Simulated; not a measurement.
# The 1T-HfS2 bilayer (AA) under a gate, part 2 of 2

Aim: charge, voltage and capacitance of the 1T-HfS2 bilayer (AA) in a field-effect set-up.

Plane-wave DFT, PBE-D3(BJ), built-in PAW (set soft_1); PAW set soft_1 (the session's first sound run).

So far. Step 11 (Gated layer, added electrons -10×10¹³ per cm²): Against the uncharged case this takes -8.29 V.

**12. The series together (continued)**

Work function of the face away from the gate. The work function of the far face by added electrons:

```
added electrons (1e13 /cm²)  work function of the far face (eV)
                     -10.00                                6.29
                      -6.00                                6.34
                      -3.00                                6.34
                      -1.00                                6.31
                       0.00                                5.77
                       1.00                                5.24
                       3.00                                5.24
                       6.00                                5.24
                      10.00                                5.23
```

By hand: 10¹³ electrons per cm² are 0.001 e/Å², which by Gauss's law end a field of 0.181 V/Å. At 10×10¹³ holes per cm² the field towards a gate is 1.810 V/Å, which over the 5 Å from the outer atoms would drop 9.05 V; the run needs 8.29 V.

**13. The same run with other settings**

This step: plane-wave DFT, PBE-D3(BJ), built-in PAW (set soft_1).

A run with a changed input: it repeats the earlier run at 1 × 10¹³ added electrons per cm² with scf.occupations.width from 0.02585 removed, scf.occupations.method from fermi_dirac to tetrahedron and basis.ecutwfc to 58.8 Ry.

The input, input.yaml:

```yaml
crystal:
  lattice:
    - [3.6117701412, 0.0, 0.0]
    - [-1.8058850706, 3.1278846949, 0.0]
    - [0.0, 0.0, 48.1097668274]
  atoms:
    - { symbol: S, position: [0.6666666667, 0.3333333333, 0.4094802636] }
    - { symbol: Hf, position: [0.0, 0.0, 0.4397887206] }
    - { symbol: S, position: [0.3333333333, 0.6666666667, 0.4700329164] }
    - { symbol: S, position: [0.6666666667, 0.3333333333, 0.5299670836] }
    - { symbol: Hf, position: [0.0, 0.0, 0.5602112794] }
    - { symbol: S, position: [0.3333333333, 0.6666666667, 0.5905197364] }
  periodic: [true, true, false]
  symmetry: { detect: true }
total_charge: -0.011297
kpoints:
  mp_grid: { grid: [48, 48, 1] }
  band_path:
    path: [[0, 0, 0], [0.5, 0, 0], [0.33333333, 0.33333333, 0], [0, 0, 0]]
    npoints: 16
hamiltonian:
  xc: pbe
  dispersion: d3bj
  pseudopotentials: { kind: paw, paw: { folder: soft_1 } }
scf:
  occupations: { method: tetrahedron }
  convergence: { dr2_threshold: 1.0e-10 }
output:
  forces: true
  eigenvalues: true
  write_potential: true
  write_density: true
  volumetric_format: npy
external_charges:
  - { charge: 0, barrier: 10, axis: 3, height: 31.91, sigma: 0.25 }
  - { charge: 0.011297, axis: 3, height: 33.41, sigma: 0.5 }
basis:
  ecutwfc: "58.8 Ry"
```

Command:

```sh
$ dft run input.yaml --threads 4 --pin off --max-ram 16384MiB --backend cpu --events-out ev --progress --plain --runs-dir out
```

It took 13 min on 4 threads of Arm Neoverse V1, shared host; peak memory 8.2 GiB; 52 min of CPU time.

This step gave:

| Item | Value |
| --- | --- |
| potential beyond the upper barrier and gate, less the barrier, from the Fermi level | 4.404 eV |

The electronic bands at the labelled points (eV, zero at the Fermi level):

```
  point  band 35  band 36  band 37  band 38  band 39  band 40  band 41  band 42
      Γ    -1.23    -1.23    -1.13    -1.13     0.87     0.87     0.92     0.92
halfway    -2.14    -2.01    -1.93    -1.56     0.44     0.50     2.16     2.22
      M    -2.79    -2.31    -2.20    -2.15    -0.02     0.08     3.00     3.05
halfway    -3.24    -2.99    -2.69    -2.42     0.82     0.97     2.74     2.78
      K    -3.17    -2.99    -2.97    -2.85     1.61     1.73     2.33     2.34
halfway    -2.79    -2.73    -1.86    -1.72     1.15     1.27     1.40     1.59
      Γ    -1.23    -1.23    -1.13    -1.13     0.87     0.87     0.92     0.92
```

```csv
quantity,this run,earlier run,difference
"potential beyond the upper barrier and gate, less the barrier, from the Fermi level (eV)",4.404,4.436,-0.032
```

It moves by -0.0323 eV.

Of the bands kept, 1 crosses the Fermi level on this path.

**14. Varying the input**

Another changed input: it repeats the earlier run at 1 × 10¹³ added electrons per cm² with kpoints.mp_grid.shift to [0.5, 0.5, 0.0] and crystal.symmetry from detect: true to detect: false.

input.yaml, as its differences from that of step 13:

```diff
@@ -13,6 +13,6 @@
   periodic: [true, true, false]
-  symmetry: { detect: true }
+  symmetry: { detect: false }
 total_charge: -0.011297
 kpoints:
-  mp_grid: { grid: [48, 48, 1] }
+  mp_grid: { grid: [48, 48, 1], shift: [0.5, 0.5, 0.0] }
   band_path:
@@ -25,3 +25,3 @@
 scf:
-  occupations: { method: tetrahedron }
+  occupations: { method: fermi_dirac, width: 0.02585 }
   convergence: { dr2_threshold: 1.0e-10 }
@@ -36,3 +36 @@
   - { charge: 0.011297, axis: 3, height: 33.41, sigma: 0.5 }
-basis:
-  ecutwfc: "58.8 Ry"
```

Run time: 26 min. Hardware: 4 threads; peak memory 12 GiB; 1.8 h of CPU time.

Numbers from this step:

| Quantity | Value |
| --- | --- |
| energy at zero smearing | -35063.7734 eV |
| potential beyond the upper barrier and gate, less the barrier, from the Fermi level | 4.436 eV |

Electronic bands along the path, in eV, zero at the Fermi level:

```
  point  band 35  band 36  band 37  band 38  band 39  band 40  band 41  band 42
      Γ    -1.19    -1.19    -1.09    -1.09     0.90     0.90     0.96     0.96
halfway    -2.11    -1.98    -1.89    -1.53     0.47     0.53     2.19     2.25
      M    -2.75    -2.28    -2.17    -2.11     0.02     0.11     3.03     3.08
halfway    -3.21    -2.96    -2.66    -2.39     0.85     1.01     2.77     2.82
      K    -3.14    -2.95    -2.94    -2.81     1.64     1.76     2.36     2.37
halfway    -2.76    -2.70    -1.83    -1.69     1.18     1.30     1.44     1.62
      Γ    -1.19    -1.19    -1.09    -1.09     0.90     0.90     0.96     0.96
```

```
                                                                                quantity  this run  earlier run  difference
potential beyond the upper barrier and gate, less the barrier, from the Fermi level (eV)     4.436        4.436           0
```

Nothing in the table moves by 0.01 in its unit.

**15. What came out**

```yaml
gap_with_uncharged_gates: 1.13 eV
gate_voltage_at_10x1e13_holes_per_cm2: -8.29 V
gate_voltage_at_10x1e13_electrons_per_cm2: +7.92 V
total_capacitance_near_8x1e13_holes_per_cm2: 2.09 µF/cm²
```

What this shows: Putting 10×10¹³ holes per cm² on the layer takes -8.29 V on the gate; how far the Fermi level moves against the bands is taken for single layers without spin and with an even electron count alone. Between the first holes and the first electrons the voltage runs over 2.65 V: the drop across the plates for that charge, plus the way of the Fermi level through the region of the 1.13 eV gap. The zero of the voltage lies where the smearing puts the uncharged Fermi level. Plates 5 Å apart would give 1.77 µF/cm² in vacuum; the computed total runs from 1.2 to 2.22 µF/cm². A value over that of the plates means that the screening charge has its centre outside the outer atoms; a low density of states works the other way. Few carriers sample few k-points, so the slopes at the lowest densities depend on the mesh and on the temperature. The gates are charged sheets behind model barriers, not atoms. Spin-orbit coupling is left out, which matters for the bands of elements this heavy.

[Logs are printed without paths, hosts, clocks, repeated set-up lines and the standing remarks that a program may print on its own settings, such as how far it seeks lower states.]

[Hosts, paths, dates, database ids (printed as entryN), source tags and the programs' standing remarks are cut or masked in the printed files.]

[Maps of the electrostatic potential energy from the program leave out the sawtooth potential of an applied field or a dipole correction, so their vacuum need not be flat; planar profiles and work functions include it.]
